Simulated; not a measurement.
# CeZnS3 (model cell, started as cubic perovskite with Ce in the octahedra): phonon inputs changed

Wanted: the effect of changed and faulty phonon settings on CeZnS3 (model cell, started as cubic perovskite with Ce in the octahedra).

Calculated with an electronic-structure code; DFT PBEsol, scalar-relativistic, plane waves, PAW; PAW set soft_1.

The structure was built from a prototype and need not be the compound's stable phase.

### 1. The starting structure

Symmetry: Pm-3m, No. 221, cubic system. The conventional cell has a = 5.220 Å, b = 5.220 Å, c = 5.220 Å, α = 90.00°, β = 90.00°, γ = 90.00°. Nearest to Zn lie 12 S at 3.69 Å. Ce has 6 S at 2.61 Å nearest. Nearest to S lie 2 Ce at 2.61 Å. Farther neighbours and most contacts between anions are not listed.

### 2. Linear response at the zone centre

The cell comes from relaxations at this level that are not shown. The zone centre comes first: it holds the modes that light can see, as far as symmetry allows. No field response is asked, since the mesh shows no gap.

input.yaml reads:

```yaml
crystal:
  lattice:
    - [5.2201691733, 0.0, 0.0]
    - [0.0, 5.2201691733, 0.0]
    - [0.0, 0.0, 5.2201691733]
  atoms:
    - { symbol: Zn, position: [0.0, 0.0, 0.0] }
    - { symbol: Ce, position: [0.5, 0.5, 0.5] }
    - { symbol: S, position: [0.5, 0.5, 0.0] }
    - { symbol: S, position: [0.5, 0.0, 0.5] }
    - { symbol: S, position: [0.0, 0.5, 0.5] }
kpoints:
  mp_grid: { grid: [8, 8, 8] }
hamiltonian:
  xc: pbesol
  pseudopotentials: { kind: paw, paw: { folder: soft_1 }, xc_functional: pbe }
scf:
  occupations: { method: methfessel_paxton, width: 0.2 }
output:
  eigenvalues: true
phonons:
  method: dfpt
```

On the command line:

```console
> dft run input.yaml --threads 4 --pin off --max-ram 16384MiB --backend cpu --events-out ev --progress --plain --runs-dir out
```

Numbers of over 12 decimals in the logs are rounded to 6 here.

What it wrote:

```text
band count auto-derived: 31 (N_el = 42.0; filled up to band 21; 26 by the electrons, moments and atoms)
zone centre: on kpoints.mp_grid the ground state, and the responses unless they are solved on pairs of k-points, stand on 125 of the mesh's 512 k-points, reduced under 8 symmetry operations, with k and −k counted as one. Each operation leaves every solved displacement unchanged or reverses it
Engine: dft, aarch64-unknown-linux-gnu
Pseudopotentials: kind: paw
Pseudopotential: Zn, paw, valence charge 12, recommended cutoff 420 eV (normal), soft_1/Zn.paw
Pseudopotential: Ce, paw, valence charge 12, recommended cutoff 420 eV (normal), soft_1/Ce.paw
Pseudopotential: S, paw, valence charge 6, recommended cutoff 420 eV (normal), soft_1/S.paw
Functional definition: PBEsol
  exchange = pbesol_x
  correlation = pbesol_c
Crystal: 5 atoms, lattice volume = 142.250 Å³
Basis set: ecut = 420 eV, 2801 PW (Γ), exchange–correlation on 72×72×72 points (8 copies of the dense FFT grid, shifted against one another)
Bands: 31, of which v1, the nominal top of the filled ones, is band 21 counted from 1 (20 counted from 0)
Symmetry: 48 space group operations
k-points: 125 of 512 (irreducible under 8 space group operations)
Non-local potential: Zn, projectors of the file, l = 0: 2, l = 1: 2, l = 2: 3, l = 3: 1
Non-local potential: Ce, projectors of the file, l = 0: 3, l = 1: 2, l = 2: 2, l = 3: 3
Non-local potential: S, projectors of the file, l = 0: 2, l = 1: 2, l = 2: 1
PAW form: soft (Blöchl's): semilocal exchange-correlation on the pseudo side does not see the compensation charge
PAW frozen core: Zn, regenerated for the run's functional, and the local potential with it (the file was generated under x = pbe(κ = 0.804, μ = 0.219515), c = pbe(β = 0.066725))
PAW frozen core: Ce, regenerated for the run's functional, and the local potential with it (the file was generated under x = pbe(κ = 0.804, μ = 0.219515), c = pbe(β = 0.066725))
PAW frozen core: S, regenerated for the run's functional, and the local potential with it (the file was generated under x = pbe(κ = 0.804, μ = 0.219515), c = pbe(β = 0.066725))
PAW one-centre angular grid: Zn, 590 points (default); XC on 64 Gauss nodes
PAW one-centre angular grid: Ce, 590 points (default); XC on 64 Gauss nodes
PAW one-centre angular grid: S, 110 points (default); XC on 64 Gauss nodes
Initial density: superposition of atomic densities (chi_scale 0.1, normalization cell, long waves kept (reshape's long-wave potential 0.00 eV rms))
Initial wavefunctions: pseudopotential atomic-orbital guess
Functional: x = pbesol(κ = 0.804, μ = 0.123457), c = pbesol(β = 0.046)
SCF iter   1: F=—  HF=-12428.938911 eV  |F-HF|=—  |Δ(HF+E_count)|=         —  Δρ=2.75e-1  dr2=1.91e2  ethr=3.10e-3  ⟨swp⟩=6.0  Hψ=18646  notcnv=0
preconditioner: auto → Kerker (q_TF=auto, 2.226 Å⁻¹)  [metal: Δε(μ)=0.022 eV  Ē_g=7.211 eV  σ=0.200 eV  W_gap=0.09  n_scr=26 (ndim 8)  ℏωp=19.7 eV  f_vac=0.000  D(μ)=15.78/eV (n_scr^D=202)]
SCF iter   2: F=—  HF=-12424.553056 eV  |F-HF|=—  |Δ(HF+E_count)|=    4.39e0  S|Δr|=    0.00e0  Δρ=1.47e-1  dr2=5.77e1  ethr=3.10e-3  ⟨swp⟩=3.1  Hψ=7422  notcnv=0  defer=154
SCF iter   3: F=—  HF=-12422.491523 eV  |F-HF|=—  |Δ(HF+E_count)|=    2.06e0  S|Δr|=    0.00e0  Δρ=3.28e-2  dr2=2.44e0  ethr=3.10e-3  ⟨swp⟩=3.1  Hψ=8023  notcnv=0  defer=127
SCF iter   4: F=—  HF=-12422.384550 eV  |F-HF|=—  |Δ(HF+E_count)|=   1.07e-1  S|Δr|=    0.00e0  Δρ=2.09e-2  dr2=8.98e-1  ethr=3.10e-3  ⟨swp⟩=2.3  Hψ=7454  notcnv=0  defer=103
SCF iter   5: F=—  HF=-12422.353050 eV  |F-HF|=—  |Δ(HF+E_count)|=   3.15e-2  S|Δr|=    0.00e0  Δρ=1.47e-2  dr2=4.41e-1  ethr=2.14e-3  ⟨swp⟩=1.0  Hψ=3676  notcnv=0  defer=109
SCF iter   6: F=—  HF=-12422.319737 eV  |F-HF|=—  |Δ(HF+E_count)|=   3.33e-2  S|Δr|=    0.00e0  Δρ=2.72e-3  dr2=8.31e-3  ethr=1.05e-3  ⟨swp⟩=2.0  Hψ=5738  notcnv=0  defer=168
SCF iter   7: F=—  HF=-12422.318631 eV  |F-HF|=—  |Δ(HF+E_count)|=   1.11e-3  S|Δr|=    0.00e0  Δρ=3.87e-4  dr2=4.92e-4  ethr=1.98e-5  ⟨swp⟩=2.2  Hψ=5204  notcnv=0  defer=168
SCF iter   8: F=—  HF=-12422.318658 eV  |F-HF|=—  |Δ(HF+E_count)|=   2.65e-5  S|Δr|=    0.00e0  Δρ=3.95e-4  dr2=2.83e-4  ethr=1.17e-6  ⟨swp⟩=2.0  Hψ=5216  notcnv=0  defer=168
SCF iter   9: F=—  HF=-12422.318636 eV  |F-HF|=—  |Δ(HF+E_count)|=   2.12e-5  S|Δr|=    0.00e0  Δρ=2.33e-4  dr2=1.12e-4  ethr=6.74e-7  ⟨swp⟩=1.7  Hψ=3966  notcnv=0  defer=168
SCF iter  10: F=—  HF=-12422.318630 eV  |F-HF|=—  |Δ(HF+E_count)|=   6.63e-6  S|Δr|=    0.00e0  Δρ=7.68e-5  dr2=1.14e-5  ethr=2.66e-7  ⟨swp⟩=1.0  Hψ=3634  notcnv=0  defer=168
SCF iter  11: F=—  HF=-12422.318629 eV  |F-HF|=—  |Δ(HF+E_count)|=   1.14e-6  S|Δr|=    0.00e0  Δρ=1.13e-5  dr2=4.33e-7  ethr=2.72e-8  ⟨swp⟩=1.3  Hψ=3827  notcnv=0  defer=168
SCF iter  12: F=—  HF=-12422.318629 eV  |F-HF|=—  |Δ(HF+E_count)|=   2.26e-7  S|Δr|=    0.00e0  Δρ=5.69e-6  dr2=8.57e-8  ethr=1.03e-9  ⟨swp⟩=2.5  Hψ=5556  notcnv=0  defer=168
SCF iter  13: F=—  HF=-12422.318629 eV  |F-HF|=—  |Δ(HF+E_count)|=   5.47e-9  S|Δr|=    0.00e0  Δρ=1.11e-6  dr2=2.45e-9  ethr=2.04e-10  ⟨swp⟩=1.1  Hψ=3665  notcnv=0  defer=168
SCF iter  14: F=—  HF=-12422.318629 eV  |F-HF|=—  |Δ(HF+E_count)|=  2.53e-10  S|Δr|=    0.00e0  Δρ=2.35e-7  dr2=6.87e-11  ethr=5.83e-12  ⟨swp⟩=2.6  Hψ=5497  notcnv=0  defer=168
SCF iter  15: F=-12422.318629 eV  HF=-12422.318629 eV  |F-HF|=3.64e-12  |Δ(HF+E_count)|=  4.37e-11  S|Δr|=    0.00e0  Δρ=7.17e-8  dr2=7.29e-12  ethr=1.00e-12  ⟨swp⟩=13.2  Hψ=22705  notcnv=0
SCF 1 converged in 15 iterations: F = -12422.318629 eV  dr2 = 7.29e-12
  greatest PAW one-centre occupation: 0.988 electrons in one spin orbital (limit 2), on the Zn atom at site 0 (counted from 0), in its partial waves of l = 2
DFPT response loops at Γ: preconditioner auto → Kerker (q_TF=auto, 2.226 Å⁻¹) (partly filled bands, converged f_vac=0.008); β = 1.00, the filter's whole step (`scf.mixing.beta` (0.50) is not read by the response loops under this deck's `scf.mixing.preconditioner`; to damp them name `kerker` or `kerker_dos`, under which they read `scf.mixing.beta`, and type it under 1.00, their step now; both keys bind the ground state too); Broyden in place of MSR1
SCF converged after 15 iterations
Stability not checked: this state was not tested for a lower state beside it, because cold or Methfessel-Paxton smearing, or corrected tetrahedra, fill the levels in a way that the test cannot read (fill_not_monotonic; see scf.lower_state_search)
Free energy (F): -12422.318629 eV
Harris-Foulkes:  -12422.318629 eV  (|F-HF|=3.64e-12)
Internal energy: -12422.327348 eV  (E = F + TS)
E sigma→0 (E₀):  -12422.320809 eV
Entropy (-TS):   0.008719 eV (1.744 meV/atom)
Fermi energy:    4.082760 eV
--- Per-component energies (eV) ---
  E_band       = -143.274359
  E_kinetic    = 693.571859
  E_local      = -3327.183992  (includes V_loc(G=0)·N_el)
  E_nonlocal   = 1035.191111
  E_hartree    = 1227.363894
  E_xc         = -480.808484
  E_vxc        = -461.716334  (∫ρ·V_xc dr)
  E_paw        = -9125.680272  (= ΣΔE_a)
  E_vpaw       = -537.864452  (= ΣTr[D̂ρ^β])
  E_aug_tail   = -0.000261  (compensation charges beyond the density's cutoff)
  E_ewald      = -2445.990257
  E_core_change = 1.209054  (= ΣΔE_core)
  E_smearing   = 0.008719  (= −TS)
  E_closure    = 0.000000  (closes the sum)
  Σ components = -12422.318629   (vs F -12422.318629, Δ=0.00e0)
--- Band table (eV; the first three rows and the last of 125) ---
  k-point 0: bands = [... 17 lower, 3.3281, 3.3281, 3.7557, 3.7557, 3.7557, 5.5920, 5.9680, 5.9680, ... 6 higher]
  k-point 1: bands = [... 17 lower, 3.2661, 3.2922, 3.5849, 3.7514, 3.7514, 5.5902, 5.8694, 5.8694, ... 6 higher]
  k-point 2: bands = [... 17 lower, 3.1501, 3.2083, 3.7462, 3.7462, 4.0277, 5.5862, 5.7480, 5.7480, ... 6 higher]
  k-point 124: bands = [... 17 lower, 1.3745, 2.8555, 4.4869, 4.4869, 4.4869, 5.5457, 5.5457, 5.5457, ... 6 higher]
--- Phonons (Γ-DFPT): 4 representative perturbations + reference, on 125 of 512 k-points (Σ response iterations 13) ---
  k mesh reduced under 8 symmetry operations, with k and −k counted as one. Each operation leaves every solved displacement unchanged or reverses it
  ASR residual: 7.884e-5 → 0.000e0 eV/Å²; symmetrization residual: 3.920e-6 eV/Å²
  ASR residual per site (eV/Å²): 7.88e-5 6.04e-6 3.67e-5 3.67e-5 3.67e-5
  Γ frequencies (cm⁻¹): -102.57 -102.57 -102.57 -99.81 -99.81 -99.81 -37.30 -37.30 -37.30 0.00 0.00 0.00 325.80 325.80 325.80
  non-analytic LO–TO correction: not included (Born effective charges unavailable; polar crystals: no LO–TO splitting at Γ)
```

The job ended after 67 s (4 threads of Arm Neoverse V1, shared host; peak memory 2 GiB; 4.3 min of CPU time).

Reading the cycles: dr2 is the Hartree energy of the density residual (eV), the measure of convergence; HF is the Harris–Foulkes estimate of the energy, which meets the free energy F at convergence.

Numbers from this step:

| Item | Value |
| --- | --- |
| volume per atom | 28.45 Å³ |
| gap on the k-mesh | 0 eV |
| sum-rule residual before enforcement | 7.88e-5 eV/Å² |
| point group | m-3m |
| highest optical mode at the zone centre (no LO-TO term) | 325.8 cm⁻¹ |
| lowest optical zone-centre mode | -102.6 cm⁻¹ |

Patterns of degenerate modes are one choice out of their space. Modes at Γ, with each element's share of the kinetic energy (negative means imaginary):

```csv
mode,frequency (cm⁻¹),symmetry,Zn %,Ce %,S %
1,-102.6,T2u,0,0,100
2,-102.6,T2u,0,0,100
3,-102.6,T2u,0,0,100
4,-99.8,T1u,58,0,41
5,-99.8,T1u,58,0,41
6,-99.8,T1u,58,0,41
7,-37.3,T1u,20,35,45
8,-37.3,T1u,20,35,45
9,-37.3,T1u,20,35,45
10,0.0,acoustic,22,46,32
11,0.0,acoustic,22,46,32
12,0.0,acoustic,22,46,32
13,325.8,T1u,0,18,82
14,325.8,T1u,0,18,82
15,325.8,T1u,0,18,82
```

Displacements in mode 2 (-102.6 cm⁻¹), the largest set to 1:
```
Zn1  0.00  0.00  0.00
Ce2  0.00  0.00  0.00
S3   0.48  0.59  0.00
S4  -0.48  0.00  1.00
S5   0.00 -0.59 -1.00
```

Displacements in mode 4 (-99.8 cm⁻¹), the largest set to 1:
```
Zn1  1.00  0.08 -0.15
Ce2 -0.06  0.00  0.01
S3  -0.85 -0.06  0.02
S4  -0.85 -0.01  0.13
S5  -0.10 -0.06  0.13
```

Before it was imposed, the acoustic sum rule was missed by 7.9e-5 eV/Å². Small misses are needed for a sound result but don't prove that mesh and cutoff are converged. The lowest optical mode is imaginary, 102.6i cm⁻¹, so the energy falls along it.

### 3. Phonons on a q mesh

Stability and thermal properties need the whole zone. Linear response on a 2×2×2 q mesh gives force constants as far as a supercell of that size would.

Edit input.yaml of step 2 so:

```diff
@@ -22 +22,8 @@
   method: dfpt
+  qmesh: [2, 2, 2]
+  temperatures: { t_max: 1000, t_step: 50 }
+  qpath:
+    path:
+      - [[0.0, 0.0, 0.0], [0.0, 0.5, 0.0], [0.5, 0.5, 0.0], [0.0, 0.0, 0.0], [0.5, 0.5, 0.5], [0.0, 0.5, 0.0]]
+      - [[0.5, 0.5, 0.5], [0.5, 0.5, 0.0]]
+    npoints: 10
```

What it wrote:

```text
[...]
Crystal: 5 atoms, lattice volume = 142.250 Å³
Basis set: ecut = 420 eV, 2801 PW (Γ), exchange–correlation on 72×72×72 points (8 copies of the dense FFT grid, shifted against one another)
Bands: 31, of which v1, the nominal top of the filled ones, is band 21 counted from 1 (20 counted from 0)
Symmetry: 48 space group operations
k-points: 35 of 512
[...]
SCF iter   1: F=—  HF=-12428.938902 eV  |F-HF|=—  |Δ(HF+E_count)|=         —  Δρ=2.75e-1  dr2=1.91e2  ethr=3.10e-3  ⟨swp⟩=6.0  Hψ=5185  notcnv=0
[...]
SCF iter  15: F=-12422.318629 eV  HF=-12422.318629 eV  |F-HF|=0.00e0  |Δ(HF+E_count)|=  4.18e-11  S|Δr|=    0.00e0  Δρ=6.63e-8  dr2=6.44e-12  ethr=1.00e-12  ⟨swp⟩=13.2  Hψ=6335  notcnv=0
SCF 1 converged in 15 iterations: F = -12422.318629 eV  dr2 = 6.44e-12
[...]
iter 1 solved again at ethr=1.74e-8 eV; its pass at ethr=3.10e-3 eV (dr2=7.32e-6 eV) is discarded
SCF iter   1: F=—  HF=-12422.318630 eV  |F-HF|=—  |Δ(HF+E_count)|=         —  Δρ=3.53e-7  dr2=2.66e-10  ethr=1.74e-8  ⟨swp⟩=4.4  Hψ=8886  notcnv=0
eigensolver tolerance schedule: the retry pair's looser diagonalisation over-reported the residual by 27480.20 of it (diagonalisation noise at 0.18 of the residual, at the tolerance the schedule requests for it); recorded, not acted on — ethr = c·dr2/N_el stays at c = 1.0e-1
[...]
SCF iter   2: F=—  HF=-12422.318629 eV  |F-HF|=—  |Δ(HF+E_count)|=   1.37e-6  S|Δr|=    0.00e0  Δρ=1.93e-7  dr2=6.46e-11  ethr=1.00e-12  ⟨swp⟩=4.1  Hψ=2951  notcnv=0
[...]
SCF iter   5: F=-12422.318629 eV  HF=-12422.318629 eV  |F-HF|=1.09e-11  |Δ(HF+E_count)|=    0.00e0  S|Δr|=    0.00e0  Δρ=4.91e-8  dr2=6.62e-12  ethr=1.00e-12  ⟨swp⟩=3.2  Hψ=2246  notcnv=0
SCF 2 converged in 5 iterations: F = -12422.318629 eV  dr2 = 6.62e-12
phonons: the bands overlap, so this run is a metal and interpolates without the dipole-dipole term. If the crystal is really an insulator or semiconductor, its LO-TO splitting is missing
NSCF: frozen V_eff on 35 k-points
[...]
DFPT response loops at q = (0, 0, 0) (fractional): preconditioner auto → Kerker (q_TF=auto, 2.226 Å⁻¹) (partly filled bands, converged f_vac=0.008); β = 1.00, the filter's whole step (`scf.mixing.beta` (0.50) is not read by the response loops under this deck's `scf.mixing.preconditioner`; to damp them name `kerker` or `kerker_dos`, under which they read `scf.mixing.beta`, and type it under 1.00, their step now; both keys bind the ground state too); Broyden in place of MSR1
[...]
SCF converged after 15 iterations
[...]
Free energy (F): -12422.318629 eV
[...]
Internal energy: -12422.327348 eV  (E = F + TS)
E sigma→0 (E₀):  -12422.320809 eV
Entropy (-TS):   0.008719 eV (1.744 meV/atom)
Fermi energy:    4.082760 eV
[...]
--- Band table (eV; the first three rows and the last of 35) ---
  k-point 0: bands = [... 17 lower, 3.3281, 3.3281, 3.7557, 3.7557, 3.7557, 5.5920, 5.9680, 5.9680, ... 6 higher]
  k-point 1: bands = [... 17 lower, 3.2661, 3.2922, 3.5849, 3.7514, 3.7514, 5.5902, 5.8694, 5.8694, ... 6 higher]
  k-point 2: bands = [... 17 lower, 3.1501, 3.2083, 3.7462, 3.7462, 4.0277, 5.5862, 5.7480, 5.7480, ... 6 higher]
  k-point 34: bands = [... 17 lower, 1.3745, 2.8555, 4.4869, 4.4869, 4.4869, 5.5457, 5.5457, 5.5457, ... 6 higher]
--- Phonons (Γ-DFPT): 4 representative perturbations + reference (Σ response iterations 13) ---
  ASR residual: 7.368e-5 → 0.000e0 eV/Å²; symmetrization residual: 3.653e-6 eV/Å²
  ASR residual per site (eV/Å²): 7.37e-5 5.67e-6 2.59e-5 2.59e-5 2.59e-5
[...]
--- Phonons (arbitrary-q DFPT): 4 irreducible q on the 2×2×2 mesh ---
  q = [0.0000, 0.0000, 0.0000] (star 1, of the zone-centre solve; hermiticity 7.11e-7, symmetrization 1.60e-13): -102.57 -102.57 -102.57 -99.81 -99.81 -99.81 -37.30 -37.30 -37.30 -0.00 0.00 0.00 325.80 325.80 325.80
  q = [0.0000, 0.0000, -0.5000] (star 3, 9 solved perturbations in 975 linear systems a pass and spin channel, the states on 125 of 512 k-point pairs; hermiticity 1.03e-6, symmetrization 7.47e-8): -132.12 -104.61 -97.40 -97.40 -72.18 -72.18 -71.26 -60.68 -60.68 -35.22 -35.22 155.42 329.17 329.17 347.63
[...]
sum rule: each row above includes the acoustic sum rule's correction from the zone centre's row sums; it moved no ω² by more than (0.55 cm⁻¹)²
  mesh force constants: q→R imaginary residual 1.54e-18; ASR residual 7.368e-5 → 0.000e0 eV/Å²; symmetrization residual 7.105e-15 eV/Å²
  interpolated dispersion: 62 rows × 15 modes
  density of states and harmonic sums: on the 12×12×12 q-mesh, interpolated from the force constants of a 2×2×2 supercell (no non-analytic term)
  largest difference from the sums on the solved wave vectors: F 2.55e-1 eV, S 3.42e-4 and C_V 8.77e-5 eV/K
  zero-point energy: 0.080659 eV/cell   skipped modes (ω ≤ 0): 771, of them read as no rigid motion or as one in doubt: 768 (9.111e0 modes/cell left out, lowest -134.04 cm⁻¹)   left out of the sums: 6.08e-1 of the cell's modes: C_V's classical limit lies that fraction below 3 k_B per atom; for a crystal, a wire or a layer, F and S can be off by more, and a phonons.interpolated_qmesh denser along its periods is the remedy for the sampling
```

It took 4.9 min on 4 threads; peak memory 1.6 GiB.

Numbers from this step:

* sum-rule residual before enforcement: 7.37e-5 eV/Å²
* lowest frequency on the path: -134.0 cm⁻¹
* highest frequency on the path or at a solved wavevector: 400.1 cm⁻¹
* lowest mode on the q mesh (acoustic modes at Γ apart): -134.0 cm⁻¹

Frequencies (cm⁻¹) solved at each irreducible wavevector; negative means imaginary. Frequencies by wavevector, by row:

```csv
q in reciprocal lattice units,star,mode 1,mode 2,mode 3,mode 4,mode 13,mode 14,mode 15
0 0 0,1,-102.6,-102.6,-102.6,-99.8,325.8,325.8,325.8
0 0 -0.5,3,-132.1,-104.6,-97.4,-97.4,329.2,329.2,347.6
0 -0.5 -0.5,3,-134,-113.4,-113.4,-83.8,323.5,334.3,379.4
-0.5 -0.5 -0.5,1,-132.9,-132.9,-132.9,-92.5,336.3,336.3,400.1
```

Symmetry leaves 4 wavevectors to solve. The lowest mode among them, the acoustic zeros apart, lies at q = (0, -0.5, -0.5) and is imaginary, 134.0i cm⁻¹, so the energy falls along it.

(Continued in part 2 of 2.)

[Logs are printed without paths, hosts, clocks, repeated set-up lines and the standing remarks that a program may print on its own settings, such as how far it seeks lower states.]

[Hosts, paths, dates, database ids (printed as entryN), source tags and the programs' standing remarks are cut or masked in the printed files.]
